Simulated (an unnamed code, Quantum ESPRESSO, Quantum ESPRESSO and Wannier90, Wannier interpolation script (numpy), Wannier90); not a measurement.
# Berry curvature and Hall response of 2H MnSe2 monolayer

How large a transverse current does the Berry curvature of 2H MnSe2 monolayer drive, and how does it follow the filling?

Program: Quantum ESPRESSO and Wannier90. Level of theory: PBE, plane waves, spinors with spin–orbit coupling; Wannier interpolation. Results are calculated unless marked as measured.

This is a report of a sequence of runs, with most program output left out.

**1. Starting point**

The cell holds 3 atoms: 1 Mn and 2 Se. Cell: a = 3.300 Å, b = 3.300 Å, c = 16.350 Å, α = 90.0°, β = 90.0°, γ = 120.0°. own sheet built from covalent radii, 13 A of vacuum; start for a relaxation. Vacuum lies along c.

 

**2. Coarse relaxation**

The built sheet is only a guess, so atoms and in-plane cell are relaxed first, cheaply: no spin–orbit coupling and a coarse mesh. The height of the cell is held.

input.yaml

```yaml
crystal:
  lattice:
    - [3.29966, 0.0, 0.0]
    - [-1.64983, 2.857589, 0.0]
    - [0.0, 0.0, 16.35]
  atoms:
    - { symbol: Mn, position: [0.0, 0.0, 0.5], spin: 4.0 }
    - { symbol: Se, position: [0.33333333, 0.66666667, 0.60258482] }
    - { symbol: Se, position: [0.33333333, 0.66666667, 0.39741518] }
magnetization:
  spin_polarized: true
kpoints:
  mp_grid: { grid: [6, 6, 1] }
scf:
  occupations: { method: fermi_dirac, width: 0.05 }
  max_iter: 100
hamiltonian:
  xc: pbe
relax:
  adjacent_minimum: "off"
  f_tol: 0.05
  max_steps: 40
  cell: { fix: [c, alpha, beta] }
```

Launch:

```sh
$ dft run input.yaml --threads 4 --pin off --max-ram 10240MiB --backend cpu --events-out ev --progress --plain --runs-dir out
```

Run time: 8.7 s. Hardware: 4 threads of Arm Neoverse V2, shared host; peak memory 0.48 GiB; 32 s of CPU time.

The steps of the relaxation:

| step | energy less that of the first step (eV) | largest force component (eV/Å) | pressure (GPa) | volume (Å³) |
| --- | --- | --- | --- | --- |
| 1 | 0.0000 | 1.0880 | -1.32 | 154.17 |
| 2 | -0.1919 | 0.1977 | 0.00 | 164.44 |
| 3 | -0.2000 | 0.1089 | -0.27 | 161.46 |
| 4 | -0.2015 | 0.0372 | -0.12 | 160.87 |
| 5 | -0.2019 | 0.0060 | 0.02 | 160.11 |
| 6* | -0.2022 | 0.0059 | 0.02 | 160.11 |

Relaxation steps marked * repeat the geometry before them on a plane-wave basis chosen anew for their cell, so energy and pressure can jump there.

The run keeps the 12 symmetry operations that it works with, so distortions that break them were not tested.

| cell as run | before | after | change |
| --- | --- | --- | --- |
| a (Å) | 3.300 | 3.363 | +1.9 % |
| b (Å) | 3.300 | 3.363 | +1.9 % |

The atoms that moved most (Å, along periodic axes as changes of fractional coordinates times the final cell, across vacuum about the mean position):

| atom | dx | dy | dz | length |
| --- | --- | --- | --- | --- |
| Se2 | 0.000 | 0.000 | -0.166 | 0.166 |
| Se3 | 0.000 | 0.000 | 0.166 | 0.166 |

The relaxed structure:

```cif
data_structure
_symmetry_space_group_name_H-M 'P 1'
_symmetry_Int_Tables_number 1
_cell_length_a 3.3627
_cell_length_b 3.3627
_cell_length_c 16.3500
_cell_angle_alpha 90.000
_cell_angle_beta 90.000
_cell_angle_gamma 120.000
_cell_volume 160.11
loop_
_atom_site_label
_atom_site_type_symbol
_atom_site_fract_x
_atom_site_fract_y
_atom_site_fract_z
_atom_site_occupancy
Mn1 Mn 0.00000 0.00000 0.50000 1
Se2 Se 0.33333 0.66667 0.59243 1
Se3 Se 0.33333 0.66667 0.40757 1
```

**3. Relaxation**

A finer mesh and a tighter force limit finish the relaxation; a new start also renews the basis for the changed cell.

input.yaml, the sections that differ from step 2:

```yaml
crystal:
  lattice:
    - [3.3626923323, 0.0, 0.0]
    - [-1.6813461661, 2.9121769849, 0.0]
    - [0.0, 0.0, 16.35]
  atoms:
    - { symbol: Mn, position: [0.0, 0.0, 0.5], spin: 4.0 }
    - { symbol: Se, position: [0.3333333333, 0.6666666667, 0.5924275781] }
    - { symbol: Se, position: [0.3333333333, 0.6666666667, 0.4075724219] }
kpoints:
  mp_grid: { grid: [8, 8, 1] }
relax:
  adjacent_minimum: "off"
  f_tol: 0.01
  max_steps: 60
  cell: { fix: [c, alpha, beta] }
# magnetization, scf, hamiltonian: as in step 2
```

Wall time 7.2 s (4 threads); peak memory 0.49 GiB; 27 s of CPU time.

Step by step:

| step | energy less that of the first step (eV) | largest force component (eV/Å) | pressure (GPa) | volume (Å³) |
| --- | --- | --- | --- | --- |
| 1 | 0.0000 | 0.0291 | -0.05 | 160.11 |
| 2 | -0.0006 | 0.0290 | -0.04 | 158.98 |
| 3 | -0.0006 | 0.0050 | -0.01 | 159.14 |
| 4* | -0.0006 | 0.0050 | -0.01 | 159.14 |

Relaxation steps marked * repeat the geometry before them on a plane-wave basis chosen anew for their cell, so energy and pressure can jump there.

Forces are held to the 12 operations that the run works with; a distortion that breaks them can't arise in this run.

| cell as run | before | after | change |
| --- | --- | --- | --- |
| a (Å) | 3.363 | 3.352 | -0.3 % |
| b (Å) | 3.363 | 3.352 | -0.3 % |

The relaxed structure:

```xyz
3
Lattice="3.3525 0.0000 0.0000 -1.6762 2.9033 0.0000 0.0000 0.0000 16.3500" Properties=species:S:1:pos:R:3
Mn    0.0000    0.0000    8.1750
Se    0.0000    1.9355    9.6927
Se    0.0000    1.9355    6.6573
```

The relaxations use PAW potentials, the runs below norm-conserving ones.

**4. Self-consistent run**

Without spin–orbit coupling the anomalous Hall conductivity of a collinear magnet vanishes, so the run uses two-component states. It also sets the energy scale for the windows of the Wannier step. With the coupling on, the direction of the moments lowers the symmetry and decides which components may be finite.

Starting order: parallel moments, majority spin along (0.00, 0.00, 1.00).

scf.in

```
&control
  calculation = 'scf', prefix = 'w', outdir = './tmp', pseudo_dir = './pseudo'
/
&system
  ibrav = 0, nat = 3, ntyp = 2
  ecutwfc = 82
  occupations = 'smearing', smearing = 'fd', degauss = 0.003675
  nbnd = 59
  noncolin = .true., lspinorb = .true.
  starting_magnetization(1) = 0.400, angle1(1) = 0.0000, angle2(1) = 0.0000
/
&electrons
  conv_thr = 1e-09, mixing_beta = 0.4, mixing_mode = 'plain', electron_maxstep = 100
/
CELL_PARAMETERS angstrom
 3.35245326 -0.00000000 0.00000000
 -1.67622663 2.90330969 0.00000000
 0.00000000 0.00000000 16.35000000
ATOMIC_SPECIES
 Mn 1.0 Mn.upf
 Se 1.0 Se.upf
ATOMIC_POSITIONS crystal
 Mn -0.00000000 -0.00000000 0.50000000
 Se 0.33333333 0.66666667 0.59282819
 Se 0.33333333 0.66666667 0.40717181
K_POINTS automatic
 7 7 1 0 0 0
```

Launch:

```sh
$ OMP_NUM_THREADS=1 mpirun -n 4 pw.x -nk 4 -in scf.in > scf.out
```

This step gave:

```yaml
fermi_energy: 1.155 eV
magnetization: 0, 0, 2.22 μB
absolute_magnetization: 3.03 μB
```

Spin moment in the sphere by atom:

| atom | x (μB) | y (μB) | z (μB) | size |
| --- | --- | --- | --- | --- |
| Mn1 | 0.00 | 0.00 | 2.47 | 2.47 |
| Se2 | 0.00 | 0.00 | -0.14 | 0.14 |
| Se3 | 0.00 | 0.00 | -0.14 | 0.14 |

The run ends ferromagnetic, in the typed pattern.

**5. States along a path**

A path that lies mostly off the mesh serves as the test of the interpolation.

bands.in

```
&control
  calculation = 'bands', prefix = 'w', outdir = './tmp', pseudo_dir = './pseudo', verbosity = 'low'
/
&system
  ibrav = 0, nat = 3, ntyp = 2
  ecutwfc = 82
  occupations = 'smearing', smearing = 'fd', degauss = 0.003675
  nbnd = 59
  noncolin = .true., lspinorb = .true.
  starting_magnetization(1) = 0.400, angle1(1) = 0.0000, angle2(1) = 0.0000
/
&electrons
  conv_thr = 1e-09, mixing_beta = 0.4, mixing_mode = 'plain', electron_maxstep = 100, diago_full_acc = .true.
/
CELL_PARAMETERS angstrom
 3.35245326 -0.00000000 0.00000000
 -1.67622663 2.90330969 0.00000000
 0.00000000 0.00000000 16.35000000
ATOMIC_SPECIES
 Mn 1.0 Mn.upf
 Se 1.0 Se.upf
ATOMIC_POSITIONS crystal
 Mn -0.00000000 -0.00000000 0.50000000
 Se 0.33333333 0.66666667 0.59282819
 Se 0.33333333 0.66666667 0.40717181
K_POINTS crystal_b
4
 0.00000000 0.00000000 0.00000000 10
 0.50000000 -0.00000000 0.00000000 10
 0.33333333 0.33333333 0.00000000 10
 0.00000000 0.00000000 0.00000000 10
```

Launch:

```sh
$ OMP_NUM_THREADS=1 mpirun -n 4 pw.x -nk 4 -in bands.in > bands.out
```

**6. States on the Wannier mesh**

This interface needs every point of a uniform mesh, without symmetry, and many empty states for the outer window.

nscf.in

```
&control
  calculation = 'nscf', prefix = 'w', outdir = './tmp', pseudo_dir = './pseudo', verbosity = 'low'
/
&system
  ibrav = 0, nat = 3, ntyp = 2
  ecutwfc = 82
  occupations = 'smearing', smearing = 'fd', degauss = 0.003675
  nbnd = 122
  noncolin = .true., lspinorb = .true.
  starting_magnetization(1) = 0.400, angle1(1) = 0.0000, angle2(1) = 0.0000
  nosym = .true., noinv = .true.
/
&electrons
  conv_thr = 1e-09, mixing_beta = 0.4, mixing_mode = 'plain', electron_maxstep = 100, diago_full_acc = .true.
/
CELL_PARAMETERS angstrom
 3.35245326 -0.00000000 0.00000000
 -1.67622663 2.90330969 0.00000000
 0.00000000 0.00000000 16.35000000
ATOMIC_SPECIES
 Mn 1.0 Mn.upf
 Se 1.0 Se.upf
ATOMIC_POSITIONS crystal
 Mn -0.00000000 -0.00000000 0.50000000
 Se 0.33333333 0.66666667 0.59282819
 Se 0.33333333 0.66666667 0.40717181
K_POINTS crystal
25
 0.0000000000 0.0000000000 0.0000000000 0.04000000
 0.0000000000 0.2000000000 0.0000000000 0.04000000
 0.0000000000 0.4000000000 0.0000000000 0.04000000
 ... (the rest of the uniform mesh)
```

Launch:

```sh
$ OMP_NUM_THREADS=1 mpirun -n 4 pw.x -nk 4 -in nscf.in > nscf.out
```

**7. Overlaps, projections and spin matrices**

Overlaps between neighbouring points give spreads and the position operator; the spin matrices serve the spin current.

pw2wan.in

```
&inputpp
  outdir = './tmp', prefix = 'w', seedname = 'w'
  write_mmn = .true., write_amn = .true., write_spn = .true., spn_formatted = .true.
/
```

Launch:

```sh
$ OMP_NUM_THREADS=1 mpirun -n 4 pw2wannier90.x -in pw2wan.in > pw2wannier90.out
```

**8. Wannier90**

The subspace is chosen for smoothness across the zone with the frozen states kept; with no localisation steps the functions are the projections of the trial orbitals on that subspace.

w.win

```
num_wann = 28
num_bands = 94
exclude_bands = 1-28
dis_win_max = 21.83
dis_froz_max = 4.15
dis_num_iter = 100
dis_conv_tol = 1e-7
dis_mix_ratio = 0.8
num_iter = 0
conv_tol = 1e-6
conv_window = 4
num_print_cycles = 50
guiding_centres = true
spinors = true
spn_formatted = true
write_u_matrices = true
begin projections
f=-0.000000,-0.000000,0.500000:s;d
f=0.333333,0.666667,0.592828:s;p
f=0.333333,0.666667,0.407172:s;p
end projections
begin unit_cell_cart
ang
 3.35245326 -0.00000000 0.00000000
 -1.67622663 2.90330969 0.00000000
 0.00000000 0.00000000 16.35000000
end unit_cell_cart
begin atoms_frac
Mn -0.00000000 -0.00000000 0.50000000
Se 0.33333333 0.66666667 0.59282819
Se 0.33333333 0.66666667 0.40717181
end atoms_frac
mp_grid = 5 5 1
begin kpoints
 0.0000000000 0.0000000000 0.0000000000
 0.0000000000 0.2000000000 0.0000000000
 0.0000000000 0.4000000000 0.0000000000
 ... (the rest of the uniform mesh)
end kpoints
```

Launch:

```sh
$ OMP_NUM_THREADS=1 mpirun -n 4 wannier90.x w > wannier90.out
```

This step gave:

```yaml
gauge_invariant_spread: 28.66 Å²
diagonal_spread: 0.03686 Å²
off_diagonal_spread: 10.34 Å²
total_spread: 39.04 Å²
```

**9. Check of the interpolation**

Before any sum the model is held against the path.

w.win

```
(the same file with)
geninterp = true
```

Launch:

```sh
$ OMP_NUM_THREADS=1 postw90.x w > geninterp.out
```

Wannier model against the run's bands. The electronic bands at the labelled points (eV, zero at the Fermi level; # counts the bands kept):

| point | #12 | #13 | #14 | #15 | #16 | #17 | #18 | #19 |
| --- | --- | --- | --- | --- | --- | --- | --- | --- |
| Γ | -1.29 | -1.15 | 0.48 | 1.34 | 1.46 | 1.59 | 1.78 | 1.85 |
| halfway | -1.54 | -1.51 | -0.60 | 0.03 | 0.26 | 0.32 | 1.42 | 1.57 |
| M | -1.58 | -1.56 | -1.29 | -0.91 | -0.24 | 1.25 | 1.38 | 1.47 |
| halfway | -2.16 | -1.69 | -1.54 | -0.76 | 0.11 | 0.76 | 1.20 | 1.48 |
| K | -2.02 | -1.91 | -1.62 | -0.60 | 0.20 | 0.36 | 1.00 | 1.52 |
| halfway | -1.50 | -1.31 | -0.68 | -0.39 | 0.01 | 0.23 | 1.25 | 1.41 |
| Γ | -1.29 | -1.15 | 0.48 | 1.34 | 1.46 | 1.59 | 1.78 | 1.85 |

The same for DFT:

| point | #12 | #13 | #14 | #15 | #16 | #17 | #18 | #19 |
| --- | --- | --- | --- | --- | --- | --- | --- | --- |
| Γ | -1.29 | -1.15 | 0.48 | 1.34 | 1.46 | 1.59 | 1.78 | 1.85 |
| M | -1.60 | -1.57 | -1.29 | -0.93 | -0.27 | 1.25 | 1.39 | 1.47 |
| K | -2.02 | -1.91 | -1.62 | -0.56 | 0.26 | 0.37 | 1.01 | 1.57 |
| Γ | -1.29 | -1.15 | 0.48 | 1.34 | 1.46 | 1.59 | 1.78 | 1.85 |

Numbers from this step:

| Property | Result |
| --- | --- |
| miss along the path near the Fermi energy, r.m.s. | 0.0177 eV |
| miss along the path near the Fermi energy, largest | 0.0615 eV |

**10. Hall conductivity by postw90**

postw90 sums the same curvature point by point at zero temperature, here on a coarse mesh as a check of size and sign.

w.win

```
(the same file with)
berry = true
berry_task = ahc
berry_kmesh = 55 55 1
berry_curv_adpt_kmesh = 3
berry_curv_adpt_kmesh_thresh = 50
fermi_energy_min = 0.1549
fermi_energy_max = 2.1549
fermi_energy_step = 0.1
```

Launch:

```sh
$ OMP_NUM_THREADS=1 mpirun -n 4 postw90.x w > ahc.out
```

T = 0 K, mesh [55, 55, 1]. Anomalous Hall conductivity, xy against shift of the Fermi energy, zero at the Fermi energy typed for the model:

| shift of the Fermi energy (eV) | anomalous Hall conductivity, xy (e²/h) |
| --- | --- |
| -1.000 | 0.02 |
| -0.900 | 0.073 |
| -0.800 | 0.097 |
| -0.700 | -0.107 |
| -0.600 | 0.025 |
| -0.500 | -0.01 |
| -0.400 | -0.005 |
| -0.300 | 0.003 |
| -0.200 | -0.06 |
| -0.100 | -0.101 |
| 0.000 | -0.149 |
| 0.100 | -0.445 |
| 0.200 | -0.303 |
| 0.300 | 0.36 |
| 0.400 | -0.3 |
| 0.500 | -0.284 |
| 0.600 | -0.363 |
| 0.700 | -0.45 |
| 0.800 | -0.53 |
| 0.900 | -0.628 |
| 1.000 | -0.739 |

The scan is centred on the Fermi energy typed for the model. At zero temperature and on this coarse mesh it is a rough check: at zero shift it gives -0.149 against -0.144 from the script's dense sum.

**11. Sums over the zone**

The Berry curvature peaks sharply where spin–orbit coupling splits states near the Fermi energy, so the sum is repeated on finer meshes, and a temperature smooths the occupation step.

A script takes Wannier90's subspace and gauge as they are, with no iterations of its own, and reads the exact spin matrices. Pairs of states closer than 0.02 eV are damped in the spin and orbital sums (the key broadening serves the optics alone). Meshes are rounded to multiples of the Wannier mesh, and the results are averaged over the point group, which imposes its zeros and equalities. The cell holds 16.4 Å along the normal, vacuum included. Logs give S/cm of that cell; tables and results give the sheet's conductance, and components with a current or field along the normal have no meaning. The axis is that of the majority spin, which the programs print as a positive magnetization.

berry.in

```
seed = w
model = wannier90
reduce_mesh = true
fermi_energy = 1.15493
temperature = 100
threads = 4
electrons = 19
moments = -0.000 -0.000 2.468  0.000 -0.000 -0.137  -0.000 0.000 -0.137
meshes = 55 55 1  120 120 1  180 180 1
outer_window = -13.94 21.83
frozen_window = -13.94 4.15
broadening = 0.2
plane = -0.5 -0.5 -0.0  1 0 0  0 1 0
plane_points = 61
node_window = 0.2
node_mesh = 14
```

Launch:

```sh
$ python berry.py berry.in
```

The job ended after 7.1 s (4 threads; peak memory 0.19 GiB).

The model follows the run's bands within 1.5 eV of the Fermi energy to 18 meV r.m.s. and 62 meV at worst, inside the 50 and 400 meV that were set as limits.

On the meshes from coarse to fine the Hall conductance at 100 K reads -0.147, -0.144 and -0.144 e²/h. The last step changes it by under 1 %, so at the Fermi energy the sum has settled for this model.

On the meshes from coarse to fine the spin Hall component z:xy at 100 K reads 0.002, 0.001 and 0.001 (hbar/e) e²/h. The value is small.

T = 100 K, mesh [180, 180, 1]. Table of anomalous Hall conductivity, xy by shift of the Fermi energy, zero at the neutral filling:

| shift of the Fermi energy (eV) | anomalous Hall conductivity, xy (e²/h) |
| --- | --- |
| -1.50 | -0.109 |
| -1.40 | 0.161 |
| -1.35 | 0.419 |
| -1.25 | 0.681 |
| -1.20 | 0.272 |
| -1.10 | 0.004 |
| -1.00 | 0.028 |
| -0.95 | 0.041 |
| -0.85 | 0.064 |
| -0.75 | -0.013 |
| -0.70 | -0.095 |
| -0.60 | -0.054 |
| -0.55 | -0.005 |
| -0.45 | 0.018 |
| -0.35 | 0.004 |
| -0.30 | -0.005 |
| -0.20 | -0.049 |
| -0.10 | -0.094 |
| -0.05 | -0.115 |
| 0.00 | -0.144 |
| 0.05 | -0.171 |
| 0.10 | -0.357 |
| 0.20 | -0.43 |
| 0.30 | 0.611 |
| 0.35 | -0.133 |
| 0.45 | -0.3 |
| 0.55 | -0.328 |
| 0.60 | -0.363 |
| 0.70 | -0.433 |
| 0.75 | -0.471 |
| 0.85 | -0.555 |
| 0.95 | -0.653 |
| 1.00 | -0.712 |
| 1.10 | -0.846 |
| 1.20 | -0.863 |
| 1.25 | -0.284 |
| 1.35 | -1.34 |
| 1.40 | -1.05 |
| 1.50 | 0.246 |

Bands and moments of 0 K. Anomalous Nernst conductivity, xy against T:

| T (K) | anomalous Nernst conductivity, xy (nA/K) |
| --- | --- |
| 50 | 0.033 |
| 100 | 0.062 |
| 150 | 0.092 |
| 200 | 0.136 |
| 300 | 0.283 |
| 400 | 0.445 |
| 500 | 0.556 |

(Part 1 of 2 ends here.)

[Logs and program files are shortened in this print: banners, set-up blocks, solver, clock and traceback lines can be left out without a mark of their own.]

[Logs are printed without paths, hosts, clocks, repeated set-up lines and the standing remarks that a program may print on its own settings, such as how far it seeks lower states.]

[Hosts, paths, dates, database ids (printed as entryN), source tags and the programs' standing remarks are cut or masked in the printed files.]

[Where a cell is said to come from a database of computed structures, the database is the Materials Project.]

[Lattice constants of own cells that a recipe calls measured were typed without a cited source.]

[This study's Quantum ESPRESSO runs used version 7.5.]
